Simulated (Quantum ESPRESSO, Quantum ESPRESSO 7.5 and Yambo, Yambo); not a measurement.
# WO2 (2H monolayer): G0W0 with Yambo, start to end

How does a plane-wave GW calculation on WO2 (2H monolayer) run from the first input to the gap?

Method: PBE and many-body steps on it, plane waves, in Quantum ESPRESSO 7.5 and Yambo 5.3.0.

**1. Set-up**

The cell holds 3 atoms: 1 W and 2 O. Its edges and angles: a = 2.834 Å, b = 2.834 Å, c = 15.000 Å, α = 90.0°, β = 90.0°, γ = 120.0°. Vacuum lies along c.

The structure was relaxed with PBE. The runs that relaxed it are not among those shown. Spin-orbit coupling is left out unless a step names it.

**2. Ground state**

This step: Quantum ESPRESSO 7.5; DFT, PBE, plane waves, norm-conserving pseudopotentials.

The ground-state density comes first.

Contents of pw.in:

```
&control
  calculation = 'scf'
  prefix = 'x'
  outdir = 'o'
  pseudo_dir = 'pseudo'
/
&system
  ibrav = 0
  nat = 3
  ntyp = 2
  ecutwfc = 72.0
  nbnd = 18
  force_symmorphic = .true.
/
&electrons
  conv_thr = 1e-10
  electron_maxstep = 80
  mixing_beta = 0.5
/
ATOMIC_SPECIES
  W 183.84 W.upf
  O 15.999 O.upf
CELL_PARAMETERS angstrom
  2.8338683982 -0.0000000000 0.0000000000
  -1.4169341991 2.4542020238 0.0000000000
  0.0000000000 0.0000000000 15.0000000000
ATOMIC_POSITIONS crystal
  W 0.3333333333 0.6666666667 0.5000000000
  O 0.6666666667 0.3333333333 0.5822991470
  O 0.6666666667 0.3333333333 0.4177008530
K_POINTS automatic
  12 12 1 0 0 0
```

Started as:

```sh
$ OMP_NUM_THREADS=1 mpirun -n 4 pw.x -nk 4 -in pw.in > pw.out
```

The program printed:

```text
Program PWSCF v.7.5 starts

     This program is part of the open-source Quantum ESPRESSO suite
     for quantum simulation of materials; please cite
         "P. Giannozzi et al., J. Phys.:Condens. Matter 21 395502 (2009);
         "P. Giannozzi et al., J. Phys.:Condens. Matter 29 465901 (2017);
         "P. Giannozzi et al., J. Chem. Phys. 152 154105 (2020);
     in publications or presentations arising from this work. More details at
     Message from routine setup:
     using ibrav=0 with symmetry is DISCOURAGED, use correct ibrav instead

     G-vector sticks info

     bravais-lattice index     =            0
     lattice parameter (alat)  =       5.3552  a.u.
     unit-cell volume          =     704.0084 (a.u.)^3
     number of atoms/cell      =            3
     number of atomic types    =            2
     number of electrons       =        26.00
     number of Kohn-Sham states=           18
     kinetic-energy cutoff     =      72.0000  Ry
     charge density cutoff     =     288.0000  Ry
     scf convergence threshold =      1.0E-10
     mixing beta               =       0.5000
     number of iterations used =            8  plain     mixing
     Exchange-correlation= PBE
                           (   1   4   3   4   0   0   0)

     celldm(1)=   5.355235  celldm(2)=   0.000000  celldm(3)=   0.000000
     celldm(4)=   0.000000  celldm(5)=   0.000000  celldm(6)=   0.000000

     crystal axes: (cart. coord. in units of alat)
               a(1) = (   1.000000  -0.000000   0.000000 )
               a(2) = (  -0.500000   0.866025   0.000000 )
               a(3) = (   0.000000   0.000000   5.293118 )

     reciprocal axes: (cart. coord. in units 2 pi/alat)
               b(1) = (  1.000000  0.577350 -0.000000 )
               b(2) = (  0.000000  1.154701 -0.000000 )
               b(3) = ( -0.000000 -0.000000  0.188925 )
     Pseudo is Norm-conserving + core correction, Zval = 14.0
     Generated using ONCVPSP code by D. R. Hamann
     Using radial grid of 1396 points,  8 beta functions with:
     Pseudo is Norm-conserving + core correction, Zval =  6.0
     Generated using ONCVPSP code by D. R. Hamann
     Using radial grid of  936 points,  5 beta functions with:
     W                14.00   183.84000     W ( 1.00)
     O                 6.00    15.99900     O ( 1.00)

     12 Sym. Ops. (no inversion) found

   Cartesian axes

     site n.     atom                  positions (alat units)
         1        W      tau(   1) = (  -0.0000000   0.5773503   2.6465590  )
         2        O      tau(   2) = (   0.5000000   0.2886751   3.0821781  )
         3        O      tau(   3) = (   0.5000000   0.2886751   2.2109399  )

     number of k points=    19
                       cart. coord. in units 2pi/alat
        k(    1) = (   0.0000000   0.0000000   0.0000000), wk =   0.0138889
        k(    2) = (   0.0000000   0.0962250   0.0000000), wk =   0.0833333
        k(    3) = (   0.0000000   0.1924501   0.0000000), wk =   0.0833333
        k(    4) = (   0.0000000   0.2886751   0.0000000), wk =   0.0833333
        k(    5) = (   0.0000000   0.3849002   0.0000000), wk =   0.0833333
        k(    6) = (   0.0000000   0.4811252   0.0000000), wk =   0.0833333
        k(    7) = (   0.0000000  -0.5773503   0.0000000), wk =   0.0416667
        k(    8) = (   0.0833333   0.1443376   0.0000000), wk =   0.0833333
        k(    9) = (   0.0833333   0.2405626   0.0000000), wk =   0.1666667
        k(   10) = (   0.0833333   0.3367877   0.0000000), wk =   0.1666667
     [... 7 further rows ...]
        k(   18) = (   0.2500000   0.5292377   0.0000000), wk =   0.1666667
        k(   19) = (   0.3333333   0.5773503   0.0000000), wk =   0.0277778

     Dense  grid:    58047 G-vectors     FFT dimensions: (  30,  30, 160)

     Initial potential from superposition of free atoms

     starting charge      25.9995, renormalised to      26.0000
     Starting wfcs are   18 randomized atomic wfcs

     per-process dynamical memory:    51.2 Mb

     Self-consistent Calculation

     iteration #  1     ecut=    72.00 Ry     beta= 0.50

     total energy              =    -217.58354971 Ry
     estimated scf accuracy    <       0.85796588 Ry

     iteration #  2     ecut=    72.00 Ry     beta= 0.50

     total energy              =    -217.71526558 Ry
     estimated scf accuracy    <       1.33296698 Ry

     iteration #  3     ecut=    72.00 Ry     beta= 0.50

     total energy              =    -217.95422881 Ry
     estimated scf accuracy    <       0.01712511 Ry

     iteration #  4     ecut=    72.00 Ry     beta= 0.50

     total energy              =    -217.95770942 Ry
     estimated scf accuracy    <       0.00330943 Ry

     iteration #  5     ecut=    72.00 Ry     beta= 0.50

     total energy              =    -217.95829837 Ry
     estimated scf accuracy    <       0.00039655 Ry

     iteration #  6     ecut=    72.00 Ry     beta= 0.50

     total energy              =    -217.95839710 Ry
     estimated scf accuracy    <       0.00002497 Ry

     iteration #  7     ecut=    72.00 Ry     beta= 0.50

     total energy              =    -217.95840030 Ry
     estimated scf accuracy    <       0.00000254 Ry

     iteration #  8     ecut=    72.00 Ry     beta= 0.50

     total energy              =    -217.95840089 Ry
     estimated scf accuracy    <       0.00000008 Ry

     iteration #  9     ecut=    72.00 Ry     beta= 0.50

     total energy              =    -217.95840091 Ry
     estimated scf accuracy    <          3.2E-09 Ry

     iteration # 10     ecut=    72.00 Ry     beta= 0.50

     total energy              =    -217.95840091 Ry
     estimated scf accuracy    <          2.9E-09 Ry

     iteration # 11     ecut=    72.00 Ry     beta= 0.50

     End of self-consistent calculation

          k = 0.0000 0.0000 0.0000 (  7283 PWs)   bands (ev):

   -75.5264 -39.8501 -39.2894 -39.2894 -20.9683 -18.9764  -8.1584  -5.9023
    -5.9023  -4.4655  -4.4655  -3.4807   0.0511   1.9469   1.9469   2.9037
     2.9747   2.9747

          k = 0.0000 0.0962 0.0000 (  7265 PWs)   bands (ev):

   -75.5209 -39.8346 -39.3673 -39.3058 -20.8602 -19.0067  -7.9880  -6.1619
    -5.7631  -4.7286  -4.5998  -3.3216  -0.1857   1.9806   2.0768   2.8512
     3.1587   3.3447

          k = 0.0000 0.1925 0.0000 (  7273 PWs)   bands (ev):

   -75.5060 -39.7922 -39.5755 -39.3500 -20.5721 -19.0904  -7.6073  -6.6280
    -5.3858  -5.2096  -4.9376  -3.1753  -0.8299   2.1112   2.4189   2.7470
     3.6282   4.4891

          k = 0.0000 0.2887 0.0000 (  7239 PWs)   bands (ev):

     [... further k-points ...]

     highest occupied, lowest unoccupied level (ev):     0.0511    1.4167

!    total energy              =    -217.95840091 Ry
     estimated scf accuracy    <          7.1E-11 Ry

     The total energy is the sum of the following terms:
     one-electron contribution =   -1012.17951869 Ry
     hartree contribution      =     507.01120363 Ry
     xc contribution           =     -49.77855026 Ry
     ewald contribution        =     336.98846441 Ry

     convergence has been achieved in  11 iterations

     XML data file, charge density, pseudopotentials, collected wavefunctions

=------------------------------------------------------------------------------=
   JOB DONE.
=------------------------------------------------------------------------------=
```

Wall time 11 s (4 MPI ranks of Arm Neoverse V2, shared host); peak memory 0.38 GiB.

Numbers from this step:

```
total energy               : -2965.4751 eV
gap                        : 1.366 eV
k of the valence top       : 0, 0, 0
k of the conduction bottom : 0.3333, 0.3333, 0
least direct gap           : 1.896 eV
```

The gap is indirect, with the least direct gap 0.53 eV higher.

**3. Bands along the symmetry lines**

Levels along a band path, at the cheap level, show where the edges lie and whether the meshes to come will hold them.

Contents of pw.in:

```
&control
  calculation = 'bands'
  prefix = 'x'
  outdir = 'o'
  pseudo_dir = 'pseudo'
/
&system
  ibrav = 0
  nat = 3
  ntyp = 2
  ecutwfc = 72.0
  nbnd = 19
  force_symmorphic = .true.
/
&electrons
  conv_thr = 1e-9
  electron_maxstep = 80
  diago_full_acc = .true.
  diago_thr_init = 5e-6
/
ATOMIC_SPECIES
  W 183.84 W.upf
  O 15.999 O.upf
CELL_PARAMETERS angstrom
  2.8338683982 -0.0000000000 0.0000000000
  -1.4169341991 2.4542020238 0.0000000000
  0.0000000000 0.0000000000 15.0000000000
ATOMIC_POSITIONS crystal
  W 0.3333333333 0.6666666667 0.5000000000
  O 0.6666666667 0.3333333333 0.5822991470
  O 0.6666666667 0.3333333333 0.4177008530
K_POINTS crystal
  25
  0.00000000 0.00000000 0.00000000 1
  0.06250000 0.00000000 0.00000000 1
  0.12500000 0.00000000 0.00000000 1
  0.18750000 0.00000000 0.00000000 1
  0.25000000 0.00000000 0.00000000 1
  0.31250000 0.00000000 0.00000000 1
  0.37500000 0.00000000 0.00000000 1
  0.43750000 0.00000000 0.00000000 1
  0.50000000 0.00000000 0.00000000 1
  0.47916667 0.04166667 0.00000000 1
  0.45833333 0.08333333 0.00000000 1
  0.43750000 0.12500000 0.00000000 1
  0.41666666 0.16666666 0.00000000 1
  0.39583333 0.20833333 0.00000000 1
  0.37500000 0.25000000 0.00000000 1
  0.35416666 0.29166666 0.00000000 1
  0.33333333 0.33333333 0.00000000 1
  0.29166666 0.29166666 0.00000000 1
  0.25000000 0.25000000 0.00000000 1
  0.20833333 0.20833333 0.00000000 1
  0.16666666 0.16666666 0.00000000 1
  0.12500000 0.12500000 0.00000000 1
  0.08333333 0.08333333 0.00000000 1
  0.04166667 0.04166667 0.00000000 1
  0.00000000 0.00000000 0.00000000 1
```

The program printed:

```text
[banner, memory and clock lines left out]
Program PWSCF v.7.5 starts

     Atomic positions and unit cell read from directory:
     o/x.save/

     Message from routine setup:
     using ibrav=0 with symmetry is DISCOURAGED, use correct ibrav instead

     G-vector sticks info

     bravais-lattice index     =            0
     lattice parameter (alat)  =       5.3552  a.u.
     unit-cell volume          =     704.0084 (a.u.)^3
     number of atoms/cell      =            3
     number of atomic types    =            2
     number of electrons       =        26.00
     number of Kohn-Sham states=           19
     kinetic-energy cutoff     =      72.0000  Ry
     charge density cutoff     =     288.0000  Ry
     Exchange-correlation= PBE
                           (   1   4   3   4   0   0   0)

     celldm(1)=   5.355235  celldm(2)=   0.000000  celldm(3)=   0.000000
     celldm(4)=   0.000000  celldm(5)=   0.000000  celldm(6)=   0.000000

     crystal axes: (cart. coord. in units of alat)
               a(1) = (   1.000000  -0.000000   0.000000 )
               a(2) = (  -0.500000   0.866025   0.000000 )
               a(3) = (   0.000000   0.000000   5.293118 )

     reciprocal axes: (cart. coord. in units 2 pi/alat)
               b(1) = (  1.000000  0.577350 -0.000000 )
               b(2) = (  0.000000  1.154701 -0.000000 )
               b(3) = ( -0.000000 -0.000000  0.188925 )
     Pseudo is Norm-conserving + core correction, Zval = 14.0
     Generated using ONCVPSP code by D. R. Hamann
     Using radial grid of 1396 points,  8 beta functions with:
     Pseudo is Norm-conserving + core correction, Zval =  6.0
     Generated using ONCVPSP code by D. R. Hamann
     Using radial grid of  936 points,  5 beta functions with:
     W                14.00   183.84000     W ( 1.00)
     O                 6.00    15.99900     O ( 1.00)

     12 Sym. Ops. (no inversion) found

   Cartesian axes

     site n.     atom                  positions (alat units)
         1        W      tau(   1) = (  -0.0000000   0.5773503   2.6465590  )
         2        O      tau(   2) = (   0.5000000   0.2886751   3.0821781  )
         3        O      tau(   3) = (   0.5000000   0.2886751   2.2109399  )

     number of k points=    25
                       cart. coord. in units 2pi/alat
        k(    1) = (   0.0000000   0.0000000   0.0000000), wk =   0.0800000
        k(    2) = (   0.0625000   0.0360844   0.0000000), wk =   0.0800000
        k(    3) = (   0.1250000   0.0721688   0.0000000), wk =   0.0800000
[...]
[... 13 further rows ...]
        k(   24) = (   0.0416667   0.0721688   0.0000000), wk =   0.0800000
        k(   25) = (   0.0000000   0.0000000   0.0000000), wk =   0.0800000

     Dense  grid:    58047 G-vectors     FFT dimensions: (  30,  30, 160)

     The potential is recalculated from file :
     o/x.save/charge-density

     Starting wfcs are   18 randomized atomic wfcs +    1 random wfcs

     Band Structure Calculation

     End of band structure calculation

          k = 0.0000 0.0000 0.0000 (  7283 PWs)   bands (ev):

   -75.5266 -39.8502 -39.2896 -39.2896 -20.9683 -18.9764  -8.1585  -5.9024
    -5.9024  -4.4655  -4.4655  -3.4807   0.0510   1.9469   1.9469   2.9036
     2.9746   2.9746   6.0723

          k = 0.0625 0.0361 0.0000 (  7267 PWs)   bands (ev):

   -75.5235 -39.8414 -39.3339 -39.2989 -20.9067 -18.9936  -8.0608  -6.0555
[...]
3.0801   3.1574   5.9319

          k = 0.1250 0.0722 0.0000 (  7267 PWs)   bands (ev):

[...]
3.3680   3.8481   6.2442

[...]
k = 0.0417 0.0722 0.0000 (  7275 PWs)   bands (ev):

[...]
3.1147   3.2386   6.2238

          k = 0.0000 0.0000 0.0000 (  7283 PWs)   bands (ev):

   -75.5266 -39.8502 -39.2896 -39.2896 -20.9683 -18.9764  -8.1585  -5.9024
    -5.9024  -4.4655  -4.4655  -3.4807   0.0510   1.9468   1.9469   2.9036
     2.9746   2.9746   5.8267

     XML data file, pseudopotentials, collected wavefunctions
```

Run time: 5 s. Hardware: 4 MPI ranks; peak memory 0.3 GiB.

This step gave:

* gap: 1.366 eV
* k of the valence top: 0, 0, 0
* k of the conduction bottom: 0.3333, 0.3333, 0
* least direct gap: 1.896 eV

The gap is 1.366 eV, as in the run before at this level.

Electronic bands along the path, in eV, zero at the top of the highest filled band:

```tsv
point	band 10	band 11	band 12	band 13	band 14	band 15	band 16	band 17
Γ	-4.52	-4.52	-3.53	0.00	1.90	1.90	2.85	2.92
halfway	-5.40	-4.94	-3.27	-1.58	2.36	2.72	2.87	4.16
M	-6.09	-4.04	-3.53	-1.45	3.18	3.64	3.65	5.14
halfway	-5.10	-4.56	-3.59	-1.72	2.25	3.98	4.21	5.07
K	-5.73	-4.45	-3.89	-1.60	1.37	4.38	4.52	5.04
halfway	-5.34	-4.76	-3.18	-1.91	2.44	3.00	3.01	4.39
Γ	-4.52	-4.52	-3.53	0.00	1.90	1.90	2.85	2.92
```

**4. Empty states on the mesh, 9×9×1 mesh, 84 bands**

The sums over transitions need many empty states on a uniform mesh; this step solves for them.

Contents of pw.in:

```
&control
  calculation = 'nscf'
  prefix = 'x'
  outdir = 'o'
  pseudo_dir = 'pseudo'
/
&system
  ibrav = 0
  nat = 3
  ntyp = 2
  ecutwfc = 72.0
  nbnd = 84
  force_symmorphic = .true.
/
&electrons
  conv_thr = 1e-9
  electron_maxstep = 80
  diago_full_acc = .true.
  diago_thr_init = 5e-6
/
ATOMIC_SPECIES
  W 183.84 W.upf
  O 15.999 O.upf
CELL_PARAMETERS angstrom
  2.8338683982 -0.0000000000 0.0000000000
  -1.4169341991 2.4542020238 0.0000000000
  0.0000000000 0.0000000000 15.0000000000
ATOMIC_POSITIONS crystal
  W 0.3333333333 0.6666666667 0.5000000000
  O 0.6666666667 0.3333333333 0.5822991470
  O 0.6666666667 0.3333333333 0.4177008530
K_POINTS automatic
  9 9 1 0 0 0
```

The program printed:

```text
[banner, memory and clock lines left out]
Program PWSCF v.7.5 starts

     Atomic positions and unit cell read from directory:
     o/x.save/

     Message from routine setup:
     using ibrav=0 with symmetry is DISCOURAGED, use correct ibrav instead

     G-vector sticks info

     bravais-lattice index     =            0
     lattice parameter (alat)  =       5.3552  a.u.
     unit-cell volume          =     704.0084 (a.u.)^3
     number of atoms/cell      =            3
     number of atomic types    =            2
     number of electrons       =        26.00
     number of Kohn-Sham states=           84
     kinetic-energy cutoff     =      72.0000  Ry
     charge density cutoff     =     288.0000  Ry
     Exchange-correlation= PBE
                           (   1   4   3   4   0   0   0)

     celldm(1)=   5.355235  celldm(2)=   0.000000  celldm(3)=   0.000000
     celldm(4)=   0.000000  celldm(5)=   0.000000  celldm(6)=   0.000000

     crystal axes: (cart. coord. in units of alat)
               a(1) = (   1.000000  -0.000000   0.000000 )
               a(2) = (  -0.500000   0.866025   0.000000 )
               a(3) = (   0.000000   0.000000   5.293118 )

     reciprocal axes: (cart. coord. in units 2 pi/alat)
               b(1) = (  1.000000  0.577350 -0.000000 )
               b(2) = (  0.000000  1.154701 -0.000000 )
               b(3) = ( -0.000000 -0.000000  0.188925 )
     Pseudo is Norm-conserving + core correction, Zval = 14.0
     Generated using ONCVPSP code by D. R. Hamann
     Using radial grid of 1396 points,  8 beta functions with:
     Pseudo is Norm-conserving + core correction, Zval =  6.0
     Generated using ONCVPSP code by D. R. Hamann
     Using radial grid of  936 points,  5 beta functions with:
     W                14.00   183.84000     W ( 1.00)
     O                 6.00    15.99900     O ( 1.00)

     12 Sym. Ops. (no inversion) found

   Cartesian axes

     site n.     atom                  positions (alat units)
         1        W      tau(   1) = (  -0.0000000   0.5773503   2.6465590  )
         2        O      tau(   2) = (   0.5000000   0.2886751   3.0821781  )
         3        O      tau(   3) = (   0.5000000   0.2886751   2.2109399  )

     number of k points=    12
                       cart. coord. in units 2pi/alat
        k(    1) = (   0.0000000   0.0000000   0.0000000), wk =   0.0246914
        k(    2) = (   0.0000000   0.1283001   0.0000000), wk =   0.1481481
        k(    3) = (   0.0000000   0.2566001   0.0000000), wk =   0.1481481
[...]
k(   11) = (   0.2222222   0.5132002   0.0000000), wk =   0.2962963
        k(   12) = (   0.3333333   0.5773503   0.0000000), wk =   0.0493827

     Dense  grid:    58047 G-vectors     FFT dimensions: (  30,  30, 160)

     The potential is recalculated from file :
     o/x.save/charge-density

     Starting wfcs are   18 randomized atomic wfcs +   66 random wfcs

     Band Structure Calculation

     End of band structure calculation

          k = 0.0000 0.0000 0.0000 (  7283 PWs)   bands (ev):

   -75.5266 -39.8502 -39.2896 -39.2896 -20.9683 -18.9764  -8.1585  -5.9024
    -5.9024  -4.4655  -4.4655  -3.4807   0.0510   1.9468   1.9468   2.9036
     2.9746   2.9746   5.8265   6.0727   7.3455   8.4380  10.6000  11.2128
[...]
40.1047  40.4043  40.4043  41.5185

          k = 0.0000 0.1283 0.0000 (  7269 PWs)   bands (ev):

[...]
40.6951  40.8854  41.3499  41.6085

          k = 0.0000 0.2566 0.0000 (  7249 PWs)   bands (ev):

[...]
37.3888  37.4244  37.9050  37.9846  38.1701  38.1984  38.8814  39.0464
    39.3794  39.5236  40.5176  41.0095  41.0854  41.5956  41.5986  41.6875
    42.0588  42.6283  43.0218  43.3872

          k = 0.0000 0.3849 0.0000 (  7248 PWs)   bands (ev):

     [... further k-points ...]

     highest occupied, lowest unoccupied level (ev):     0.0510    1.4166

     XML data file, pseudopotentials, collected wavefunctions
```

Run time: 15 s. Hardware: 4 MPI ranks; peak memory 0.46 GiB.

Numbers from this step:

| Quantity | Value |
| --- | --- |
| gap | 1.366 eV |
| k of the valence top | 0, 0, 0 |
| k of the conduction bottom | 0.3333, 0.3333, 0 |
| least direct gap | 1.896 eV |
| k points computed | 12 |
| lowest point of the top converged band, above the valence top | 41.47 eV |

On this mesh the gap is 1.366 eV.

[end of part 1 of 2]

[Paths, hosts, dates, memory and timing lines, banners, echoed tables and standing remarks are left out of the program output.]

[Logs are printed without paths, hosts, clocks, repeated set-up lines and the standing remarks that a program may print on its own settings, such as how far it seeks lower states.]

[Runs of the session that timed out or met a known fault of the program may be left out.]

[Hosts, paths, dates, database ids (printed as entryN), source tags and the programs' standing remarks are cut or masked in the printed files.]
